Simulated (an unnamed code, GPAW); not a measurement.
# A Ti chain with an Ag atom bridging one bond: relaxation, then transmission at several levels, part 2 of 4

How well does a Ti chain with an Ag atom bridging one bond conduct once its atoms have relaxed, and how much do cheaper levels lose?

GPAW 26.7.0 and the unnamed code; unnamed-code plane waves; relaxation of the junction with the lead ends held (the session's first sound run).

So far. Step 2 (Relaxation): The relaxation lowered the energy of the cell by 2.08 eV.

### 3. Plane waves, PBE

A plane-wave run comes first: its basis does not favour the atoms, so it serves as the reference for the orbital bases.

This step: unnamed-code plane waves; Landauer transmission by layers, zero bias (unnamed code).

Input file input.yaml:

```yaml
crystal:
  lattice:
    - [9.0, 0.0, 0.0]
    - [0.0, 9.0, 0.0]
    - [0.0, 0.0, 37.0]
  atoms:
    - { symbol: Ti, position: [0.5, 0.5, 0.0310810811] }
    - { symbol: Ti, position: [0.5, 0.5, 0.0932432432] }
    - { symbol: Ti, position: [0.5, 0.5, 0.1554054054] }
    - { symbol: Ti, position: [0.5, 0.5, 0.2175675676] }
    - { symbol: Ti, position: [0.5, 0.5, 0.2797297297] }
    - { symbol: Ti, position: [0.5, 0.5, 0.3418918919] }
    - { symbol: Ti, position: [0.59905059, 0.6024352577, 0.3905969994] }
    - { symbol: Ti, position: [0.4890579547, 0.4884688004, 0.4281601496] }
    - { symbol: Ag, position: [0.646092561, 0.6494309033, 0.4759653211] }
    - { symbol: Ti, position: [0.4592945476, 0.4592360437, 0.5122478501] }
    - { symbol: Ti, position: [0.5018973415, 0.5012875262, 0.561892188] }
    - { symbol: Ti, position: [0.5, 0.5, 0.6581081081] }
    - { symbol: Ti, position: [0.5, 0.5, 0.7202702703] }
    - { symbol: Ti, position: [0.5, 0.5, 0.7824324324] }
    - { symbol: Ti, position: [0.5, 0.5, 0.8445945946] }
    - { symbol: Ti, position: [0.5, 0.5, 0.9067567568] }
    - { symbol: Ti, position: [0.5, 0.5, 0.9689189189] }
kpoints:
  mp_grid: { grid: [1, 1, 2] }
hamiltonian:
  xc: pbe
scf:
  occupations: { method: fermi_dirac, width: 0.1 }
output:
  transmission:
    leads: [[0, 1]]
    e_range: [-2, 2]
    de: 0.025
    kmesh: [1, 1]
    reduced_basis: true
  write_potential: true
  write_density: true
  volumetric_format: npy
  elf: true
```

Started as:

```
$ dft run input.yaml --threads 4 --pin off --max-ram 8192MiB --backend cpu --events-out ev --progress --plain --runs-dir out
```

Numbers of over 12 decimals in the logs are rounded to 6 here.

What it wrote:

```text
[...]
Crystal: 17 atoms, lattice volume = 2997.000 Å³
Basis set: ecut = 420 eV, 58559 PW (Γ)
Bands: 127, of which v1, the nominal top of the filled ones, is band 106 counted from 1 (105 counted from 0)
Symmetry: 1 space group operations
[...]
k-points: 2
[...]
SCF iter   1: F=—  HF=-47530.142403 eV  |F-HF|=—  |Δ(HF+E_count)|=         —  Δρ=2.14e-2  dr2=1.34e2  ethr=1.77e-3  ⟨swp⟩=8.0  Hψ=2643  notcnv=0
[...]
SCF iter  14: F=-47528.897826 eV  HF=-47528.897826 eV  |F-HF|=3.72e-8  |Δ(HF+E_count)|=   3.18e-8  Δρ=9.49e-7  dr2=6.50e-8  ethr=4.74e-11  ⟨swp⟩=10.0  Hψ=743  notcnv=0
SCF 1 converged in 14 iterations: F = -47528.897826 eV  dr2 = 6.50e-8
[...]
transmission: 46 of 276 steps passed
transmission: 92 of 276 steps passed
[...]
transmission: 276 of 276 steps passed
WARN: The output density's exchange-correlation potential varies sharply where the density is thin. Do not read a vacuum level from v_tot or v_xc, or from such a field of the output density. On a cell that repeats whose density bears no net charge and no dipole along the vacuum's axis use v_es (v_loc + v_h of the components); under efield.dipole_correction with no amplitude use v_es + v_field, which holds any externa [...]
SCF converged after 14 iterations
Free energy (F): -47528.897826 eV
[...]
Internal energy: -47527.099295 eV  (E = F + TS)
E sigma→0 (E₀):  -47527.998561 eV
Entropy (-TS):   -1.798530 eV (-105.796 meV/atom)
Fermi energy:    -1.663717 eV
[...]
--- Band table (eV) ---
  k-point 0: bands = [... 102 lower, -1.7043, -1.6697, -1.6562, -1.6326, -1.6183, -1.5960, -1.5877, -1.5334, ... 38 higher]
  k-point 1: bands = [... 102 lower, -1.7092, -1.6692, -1.6685, -1.6492, -1.6179, -1.5889, -1.5837, -1.5133, ... 38 higher]
--- Transmission ---
  basis      : 717 plane waves across, 46 finite elements along
  points     : 1, standing for a mesh of 1 x 1
  filling    : by the input's occupations and mesh, since the crystals that have channels conduct as metals do. If one of these is a semiconductor, that mesh has misplaced its level
  energies   : 161 from -2.000000 to 2.000000 eV about the Fermi level, 0.025000 eV apart; the leads are filled to 0.000000 eV, and channels, transmission and decay are at 0.000000 eV
  crystal 0  : Ti1, at the sites [0, 1], period 2.3000 Å, over 27.60 Å; its Hamiltonian steps by up to 17.2 meV
    offset         : up to 0.0000 Å between an atom of the period and one for which it stands
    filled         : 26.8 meV under the level at which it is neutral
    channels       : 6.000000e0 a spin
    conductance    : 4.9374e14 S/m² at 300 K; may be off by some 0.1 % by where its bands' edges are placed, 8.2 % from the distance to neutral
  junction   : crystal 0 to crystal 0, 0.70 to 35.40 Å
    transmission   : 6.101715e-1 a spin
    error estimate : 7.778976e-4 a spin from the reduction of the transverse basis, at the most 1.950916e-3 at 0.550000 eV
    conductance    : 6.1257e13 S/m² at 300 K (6.1137e13 on every other energy)
    error estimate : 0.2 % from the energy spacing and 21.3 % from band edges of the leads and from resonances (wavevectors taken as independent; lower de), 0.4 % from the reduction of the transverse basis, 10.6 % from the steps of its leads' Hamiltonians or their offsets (lay more layers), 8.1 % from the distance to neutral
    resistance     : 1.4299e-2 Ω µm² beyond half of each lead's own
```

It took 3.2 min on 4 threads of AMD EPYC 9R14 (Zen 4), shared host; peak memory 4.6 GiB; 6 min of CPU time.

This step gave:

| Item | Value |
| --- | --- |
| free energy | -47528.8978 eV |
| lead level | 0 eV from the Fermi level |
| transmission at the Fermi level (one spin) | 0.6102 |
| open channels of the lead at the Fermi level (one spin) | 6 |
| step of the potential along the lead | 17.2 meV |
| offset of the lead | 0 Å |
| filling of the lead less its bulk value, in size | 26.8 meV |
| conductance | 0.6404 G₀ |

One spin. Table of transmission, zone mean by energy, zero at the Fermi level:

```tsv
energy (eV)	transmission, zone mean
-2.000	0.0328
-1.900	0.0415
-1.800	0.0494
-1.700	0.0509
-1.600	0.0318
-1.500	0.00596
-1.400	0.569
-1.300	0.641
-1.200	0.666
-1.100	0.703
-1.000	0.766
-0.900	0.990
-0.825	2.05
-0.800	1.32
-0.700	1.08
-0.600	1.04
-0.500	0.992
-0.400	0.900
-0.300	0.772
-0.200	0.652
-0.100	0.547
0.000	0.610
0.100	0.788
0.200	1.38
0.300	0.669
0.400	0.669
0.500	0.815
0.575	1.07
0.600	1.03
0.700	0.469
0.800	0.528
0.900	0.556
1.000	0.493
1.100	0.593
1.200	0.672
1.300	0.824
1.400	0.678
1.500	0.909
1.575	1.00
1.600	0.966
1.700	0.576
1.800	0.887
1.850	1.00
1.900	0.886
2.000	0.920
```

One spin. Open channels, zone mean against energy, zero at the Fermi level:

```tsv
energy (eV)	open channels, zone mean
-2.000	1
-1.900	1
-1.800	1
-1.700	1
-1.600	1
-1.500	1
-1.400	1
-1.300	1
-1.200	3
-1.100	3
-1.000	3
-0.900	4
-0.800	4
-0.700	4
-0.600	4
-0.500	4
-0.400	4
-0.300	4
-0.200	4
-0.100	4
0.000	6
0.100	6
0.200	6
0.300	6
0.400	6
0.500	6
0.600	6
0.700	6
0.800	6
0.900	6
1.000	8
1.100	4
1.200	4
1.300	4
1.400	4
1.500	4
1.600	4
1.700	2
1.800	2
1.900	2
2.000	2
```

Crystal 0, spin -, k parallel (0, 0); distinct values, listed up to 1.5 1/Å. Im kz of the slowest decaying states against energy, zero at the Fermi level:

```tsv
energy (eV)	decay 1 (Å⁻¹)	decay 2 (Å⁻¹)	decay 3 (Å⁻¹)	decay 4 (Å⁻¹)
-2.0000	0.427	0.428	0.484	0.913
-1.7500	0.346	0.346	0.416	0.862
-1.5000	0.233	0.233	0.338	0.805
-1.2500	0.240	0.742	0.753	0.908
-1.0000	0.0571	0.670	0.681	0.868
-0.7500	0.586	0.597	0.825	0.825
-0.5000	0.482	0.494	0.779	0.779
-0.2500	0.339	0.354	0.729	0.729
0.0000	0.674	0.674	0.901	1.05
0.2500	0.611	0.611	0.863	1.01
0.5000	0.536	0.536	0.823	0.978
0.7500	0.432	0.432	0.781	0.940
1.0000	0.737	0.900	1.06	1.11
1.2500	0.277	0.277	0.690	0.859
1.5000	0.316	0.316	0.639	0.816
1.7500	0.219	0.222	0.331	0.331
2.0000	0.333	0.333	0.372	0.374
```

Crystal 0, spin -, k parallel (0, 0). The Re kz of states that move upwards by energy, zero at the Fermi level; 7 of 8 lines:

```tsv
energy (eV)	channel 1 (Å⁻¹)	channel 2 (Å⁻¹)	channel 3 (Å⁻¹)	channel 4 (Å⁻¹)	channel 5 (Å⁻¹)	channel 6 (Å⁻¹)	channel 7 (Å⁻¹)
-2.000	0.289	-	-	-	-	-	-
-1.800	0.343	-	-	-	-	-	-
-1.600	0.392	-	-	-	-	-	-
-1.400	0.438	-	-	-	-	-	-
-1.200	-1.20	-1.20	0.482	-	-	-	-
-1.000	-1.08	-1.08	0.524	-	-	-	-
-0.800	-0.988	-0.987	0.197	0.566	-	-	-
-0.600	-0.913	-0.913	0.281	0.606	-	-	-
-0.400	-0.846	-0.846	0.344	0.646	-	-	-
-0.200	-0.783	-0.783	0.396	0.685	-	-	-
0.000	-0.722	-0.722	0.0329	0.101	0.442	0.723	-
0.200	-0.661	-0.661	0.331	0.343	0.482	0.761	-
0.400	-0.597	-0.597	0.475	0.483	0.519	0.798	-
0.600	-0.526	-0.526	0.554	0.594	0.600	0.835	-
0.800	-0.435	-0.435	0.586	0.703	0.708	0.871	-
1.000	-0.169	-0.159	0.0268	0.0616	0.618	0.810	0.813
1.200	0.648	0.921	0.925	0.942	-	-	-
1.400	0.677	0.978	1.05	1.05	-	-	-
1.600	0.706	1.01	1.26	1.26	-	-	-
1.800	0.734	1.05	-	-	-	-	-
2.000	0.762	1.09	-	-	-	-	-
```

The electrostatic potential energy of an electron (with the applied field's), less the Fermi level, planar mean oscillates, so the rows of the table below give means over windows of 2.37 Å about each position, cut where the curve ends. Its first 14 maxima inside the range that stand out by 2 % of the span (Å: eV): 2.4: 3.06, 4.6: 3.07, 7.0: 3.06, 9.2: 3.06, 11.5: 3.08, 13.6: 2.39, 15.1: 1.63, 16.7: 2.44, 19.8: 2.74, 22.5: 3.39, 25.5: 3.18, 27.8: 3.05, 30.0: 3.08, 32.4: 3.07. Its first 14 minima: 1.2: 1.76, 3.4: 1.77, 5.8: 1.76, 8.0: 1.77, 10.4: 1.73, 12.7: 1.74, 14.7: 1.58, 15.7: 1.53, 18.8: 1.63, 20.9: 1.78, 24.3: 1.68, 26.6: 1.81, 29.0: 1.76, 31.2: 1.77.

Electrostatic potential energy of an electron (with the applied field's), less the Fermi level, planar mean against z; means over each step:

z (Å), electrostatic potential energy of an electron (with the applied field's), less the Fermi level, planar mean (eV) and a bar from the least value:
```
     1.19       2.43 ################
     3.56       2.43 ################
     5.93       2.42 ################
     8.29       2.42 ################
    10.67       2.41 ################
    13.04       2.10 #########
    15.41       1.70 
    17.77       1.89 ####
    20.14       2.16 ##########
    22.52       3.06 ##############################
    24.89       2.42 ################
    27.25       2.42 ################
    29.62       2.41 ################
    32.00       2.40 ################
    34.37       2.39 ###############
    36.74       2.21 ###########
```

The valence density, planar mean oscillates, so the rows of the table below give means over windows of 2.22 Å about each position, cut where the curve ends. Its first 14 maxima inside the range that stand out by 2 % of the span (Å: e/Å³): 1.2: 0.132, 3.4: 0.131, 5.8: 0.132, 8.0: 0.131, 10.4: 0.131, 12.7: 0.135, 14.5: 0.144, 15.8: 0.144, 17.6: 0.244, 18.9: 0.139, 20.7: 0.132, 24.4: 0.130, 26.6: 0.132, 29.0: 0.131. Its first 14 minima: 2.4: 0.0207, 4.6: 0.0206, 7.0: 0.0206, 9.2: 0.0207, 11.5: 0.0207, 13.6: 0.0322, 15.1: 0.0605, 16.7: 0.0387, 18.4: 0.0800, 19.8: 0.0356, 22.5: 0.00688, 25.5: 0.0221, 27.8: 0.0202, 30.0: 0.0208.

Table of valence density, planar mean by z; means over each step:

```tsv
z (Å)	valence density, planar mean (e/Å³)
1.11	0.0660
3.33	0.0660
5.55	0.0659
7.77	0.0659
9.99	0.0656
12.21	0.0673
14.43	0.0849
16.65	0.122
18.87	0.104
21.09	0.0639
23.31	0.0381
25.53	0.0627
27.75	0.0618
29.97	0.0623
32.19	0.0625
34.41	0.0630
36.63	0.0829
```

Valence density in the ca plane at fractional y = 0.488, with atoms of Ti within 0.2 Å of it. It is the smooth field of the valence electrons, not physical close to the nuclei.

Ten steps, logarithmic in the rise over the least value, from '0' (0.00 × 1e0 e/Å³) to '9' (9.57 × 1e0 e/Å³), each cell a mean:
```
00000000000000000000000000000000000000000000
00000000000000000000000000000000000000000000
00000000000000000000000000000000000000000000
00000000000000000000000000000000000000000000
00000000000000000000000000000000000000000000
00000000000000000000000000000000000000000000
00000000000000000000000111000000000000000000
00000000001111111111111111110000000000000000
11111111111222222222211111111111111100000111
32234532234543333334432111112223455311111245
63368874358875333367863222234444788631112478
74489985469996323479984222478765899731112699
64479974368985322479984222589975899731112589
43356753346763222257863212479864576421111367
22222222222221111123432111256643332110001122
11111011111000000001111111122222111000000000
00000000000000000000000000000011100000000000
00000000000000000000000000000000000000000000
00000000000000000000000000000000000000000000
00000000000000000000000000000000000000000000
00000000000000000000000000000000000000000000
00000000000000000000000000000000000000000000
00000000000000000000000000000000000000000000
00000000000000000000000000000000000000000000
```
Columns run along c (16.0 Å, from fractional 0.24 to 0.67 of the cell), rows up along a (9.0 Å). Atoms in or near the plane, at fractional coordinates: Ti at (0.28, 0.50), Ti at (0.34, 0.50), Ti at (0.43, 0.49), Ti at (0.56, 0.50), Ti at (0.66, 0.50).

Electrostatic potential energy in the ca plane at fractional y = 0.488, with atoms of Ti within 0.2 Å of it. With pseudopotentials it is smooth inside the atoms' cores, unlike the true potential.

Ten even steps from '0' (-37 eV) to '9' (2 eV), each cell a mean:
```
99999999999999999999999999999999999999999999
99999999999999999999999999999999999999999999
99999999999999999999999999999999999999999999
99999999999999999999999999999999999999999999
99999999999999999999999999999999999999999999
99999999999999999999999999999999999999999999
99999999999999999999999999999999999999999999
99999999999999988899999999999999999999999999
89988789988888877888889999999999877899999887
68864368874357877775568999988887534689998753
37620026740014787631026899854565100379998410
16510004620003788610004898620133000168997300
26510015630003798610004898400013000268997300
57741147862126899731026898510025412589998621
88876678887678999875568998742257767789999876
99998899998889999988889999876789998999999988
99999999999999999999999999988899999999999999
99999999999999999999999999999999999999999999
99999999999999999999999999999999999999999999
99999999999999999999999999999999999999999999
99999999999999999999999999999999999999999999
99999999999999999999999999999999999999999999
99999999999999999999999999999999999999999999
99999999999999999999999999999999999999999999
```
Columns run along c (16.0 Å, from fractional 0.24 to 0.67 of the cell; values clipped at the 3rd and 97th percentile), rows up along a (9.0 Å). Atoms in or near the plane, at fractional coordinates: Ti at (0.28, 0.50), Ti at (0.34, 0.50), Ti at (0.43, 0.49), Ti at (0.56, 0.50), Ti at (0.66, 0.50).

ELF in the ca plane at fractional y = 0.488, with atoms of Ti within 0.2 Å of it. It is the smooth field of the valence electrons, not physical close to the nuclei.

Ten even steps from '0' (0.00) to '9' (0.81), each cell a mean:
```
00000000000000000000000000000000000000000000
00000000000000000000000000000000000000000000
00000000011111000000000000000000000000000000
11100001122332100001111111100000000000000001
23210012233443100012222222111111100001111111
35421123444564200124432222221222210012332212
46631135654565200135543333222344210124554212
47631026643465310246543333333465200125775211
26520014521134322355323333333464100125874100
24334433323443323344311343211343345314873234
53367663247674333257651243123434667623862476
63363263255155344364274242366643614633852551
63365463256464365364264342474552646733852574
43346653446752376247773453486653565313862366
25521124632111487213433673266544421014873111
37630026751001587200014774111137741014774100
57741136863102576200025874100148973213554211
46631135652111344200125664100269985212232212
34421123432101222100013442100258985211111112
12210011211000011000011221000247764210000001
01000000000000000000000000000124542100000000
00000000000000000000000000000011221000000000
00000000000000000000000000000000000000000000
00000000000000000000000000000000000000000000
```
Columns run along c (16.0 Å, from fractional 0.24 to 0.67 of the cell), rows up along a (9.0 Å). Atoms in or near the plane, at fractional coordinates: Ti at (0.28, 0.50), Ti at (0.34, 0.50), Ti at (0.43, 0.49), Ti at (0.56, 0.50), Ti at (0.66, 0.50).

The largest of the program's own error estimates on the conductance is 21 %. T at the Fermi level is 0.610 of 6 open channels a spin.

(Part 2 of 4 ends here.)

[Logs are printed without paths, hosts, clocks, repeated set-up lines and the standing remarks that a program may print on its own settings, such as how far it seeks lower states.]

[Hosts, paths, dates, database ids (printed as entryN), source tags and the programs' standing remarks are cut or masked in the printed files.]
